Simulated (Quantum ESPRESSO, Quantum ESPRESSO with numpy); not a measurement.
# ZnO (2H polytype, cell built by hand): Seebeck coefficient, 300 K against p-type doping, fitted and tested on a withheld row

System: ZnO (2H polytype, cell built by hand), 2 Zn and 2 O in the cell, space group P6_3mc. Cell as run: a = 3.231, b = 3.231, c = 5.213 Å, angles 90.0, 90.0, 120.0°, 4 atoms. From the study “ZnO (2H polytype, cell built by hand): band edges, effective masses and transport”.

Method: DFT PBEsol, scalar-relativistic, plane waves, GBRV ultrasoft pseudopotentials (Quantum ESPRESSO 7.5). Settings shared by all rows: cutoff 45 Ry. Semilocal functionals usually give gaps that are too small, and light masses that are too light along with them. The cell was built by hand with ideal stacking and relaxed free-standing, without a substrate.

Mean of the diagonal.

Computed values, one withheld:

| p-type doping (cm⁻³) | Seebeck coefficient, 300 K (μV/K) |
| --- | --- |
| 1.000e17 | 833.7 |
| 1.000e18 | 635.3 |
| 3.000e18 | ? |
| 1.000e19 | 437.4 |
| 3.000e19 | 344.0 |
| 1.000e20 | 244.5 |
| 3.000e20 | 161.8 |
| 1.000e21 | 96.0 |

**Question.** Choose a law, fit it, and give the withheld Seebeck coefficient, 300 K (p-type doping = 3.000e18 cm⁻³).

**Law.** For a non-degenerate semiconductor the Seebeck coefficient moves by (k/e) ln 10 = 198 μV/K for each decade of carriers, a straight line in log10 n. Only rows with |S| over 200 μV/K (a picked bound, near the onset of degeneracy) and past any maximum of |S| are used. In symbols, S = c0 + c1 log10 n, with Seebeck coefficient, 300 K in μV/K.

**Fit.** Least squares on 5 rows: the means are 18.6954 for log10 n and 498.98 for the value; the sums about the means are Sxx = 5.76362 and Sxy = -1134.17. So c1 = Sxy/Sxx = -196.78 and c0 = 498.98 − c1 × 18.6954 = 4177.86.

| p-type doping (cm⁻³) | log10 n | computed | fit | computed − fit |
| --- | --- | --- | --- | --- |
| 1.000e17 | 17 | 833.7 | 832.60 | 1.10 |
| 1.000e18 | 18 | 635.3 | 635.82 | -0.52 |
| 1.000e19 | 19 | 437.4 | 439.04 | -1.64 |
| 3.000e19 | 19.477 | 344.0 | 345.18 | -1.18 |
| 1.000e20 | 20 | 244.5 | 242.26 | 2.24 |

The slope is -197 μV/K a decade, 99 % of the non-degenerate 198.

**Prediction.** At p-type doping = 3.000e18 cm⁻³, log10 n = 18.477, so the law predicts 541.96 μV/K. The computed value is 540.8 μV/K, 1.16 below the prediction (0.2 % of it). The row lies between fitted rows, so this is an interpolation. The miss is smaller than the rms residual of the fit, 1.45.

Wall times in the study that this comes from, which may hold more runs than are used here (Quantum ESPRESSO's pw.x, PBEsol, ZnO, 4 atoms, cutoff 45 Ry), all on 4 MPI ranks of Intel Xeon at 2.70GHz, shared host:

| run | k-mesh | dense mesh | runs | wall time |
| --- | --- | --- | --- | --- |
| SCF | 6×6×4 | – | 1 | 8.2 s |
| cell relaxation | 9×9×4 | – | 1 | 2 min |
| SCF | 9×9×4 | – | 1 | 22 s |
| states at fixed density | 18×18×8 | 18×18×8 | 1 | 28 s |
| bands at fixed density | – | – | 2 | 16 to 25 s each |

Each time is that of one step. Some steps read the files of earlier runs, which need not all be listed here.

[Hosts, paths, dates, database ids (printed as entryN), source tags and the programs' standing remarks are cut or masked in the printed files.]
